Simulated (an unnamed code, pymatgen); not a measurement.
# Indexing a powder pattern

A single-phase powder gives the lines below with neutrons of λ = 1.594 Å. Its formula is Ni2Bi.

Simulated with pymatgen: kinematic powder neutron diffraction, constant wavelength, bound coherent scattering lengths of natural elements, Lorentz factor 1/(sin² θ cos θ), nuclear scattering alone; no thermal factor. In this Laue class inequivalent planes fall at the same angle; a line is named by one strong member, which may differ between radiations. Listed are all lines between 0° and 95°.

```
2θ (°)      I
25.587    7.4
26.530    0.8
37.190  100.0
46.835   73.3
52.574    8.2
54.124   11.6
54.633    0.2
59.839   29.7
61.266   43.1
73.032   30.3
74.757    0.3
79.249   20.4
80.512   60.5
83.258    1.0
87.001   30.9
89.307   27.6
92.622    5.9
```

Find the lattice, the cell and the symmetry.

A cell with hexagonal axes accounts for every line: 1/d² = 4(h² + hk + k²)/(3a²) + l²/c². Least squares over the listed lines gives 4/(3a²) = 0.082885 and 1/c² = 0.077193 Å⁻².

| 2θ (°) | 1/d² obs | hkl | 1/d² calc |
| --- | --- | --- | --- |
| 25.587 | 0.07719 | 001 | 0.07719 |
| 26.530 | 0.08289 | 100 | 0.08288 |
| 37.190 | 0.16008 | 101 | 0.16008 |
| 46.835 | 0.24866 | 110 | 0.24865 |
| 52.574 | 0.30877 | 002 | 0.30877 |
| 54.124 | 0.32585 | 111 | 0.32585 |
| 54.633 | 0.33154 | 200 | 0.33154 |
| 59.839 | 0.39166 | 012 | 0.39166 |
| 61.266 | 0.40873 | 021 | 0.40873 |
| 73.032 | 0.55742 | 112 | 0.55742 |
| 74.757 | 0.58019 | 210 | 0.58019 |
| 79.249 | 0.64031 | 202 | 0.64031 |
| 80.512 | 0.65739 | 211 | 0.65739 |
| 83.258 | 0.69473 | 003 | 0.69473 |
| 87.001 | 0.74596 | 300 | 0.74596 |
| 89.307 | 0.77762 | 103 | 0.77762 |
| 92.622 | 0.82315 | 301 | 0.82315 |

Cell: a = 4.0108 Å, c = 3.5992 Å; volume 50.1 Å³.

In the true structure no condition holds for general hkl: the lattice is primitive. The space group sets no further condition on zones or rows. Absences alone leave P3, P-3, P312, P321, P3m1, P31m, P-31m, P-3m1, P6, P-6, P6/m, P622, P6mm, P-6m2, P-62m and P6/mmm; intensities must choose among them.

In the model, 1 formula unit of Ni2Bi fills the cell, 16.7 Å³ a site, density 10.81 g/cm³.

The structure behind the pattern is Ni2Bi in P-3m1 (no. 164):

```
site  atom    x    y       z
  1a    Bi    0    0       0
  2d    Ni  2/3  1/3  0.4154
```

A made-up structure: cell and coordinates come from a PBE relaxation of a made-up starting structure.

Wall times of the underlying runs (Ni2Bi), all on 4 threads of Arm Neoverse V2, shared host:

| program | run | level | atoms | k-mesh | cutoff | wall time |
| --- | --- | --- | --- | --- | --- | --- |
| pymatgen | neutron powder pattern | – | – | – | – | 1.1 s |
| unnamed code | cell relaxation | PBE, spin-polarised | 3 | 7×7×9 | 420 eV | 49 s |

[Logs are printed without paths, hosts, clocks, repeated set-up lines and the standing remarks that a program may print on its own settings, such as how far it seeks lower states.]

[A formula made up here can match a known compound.]
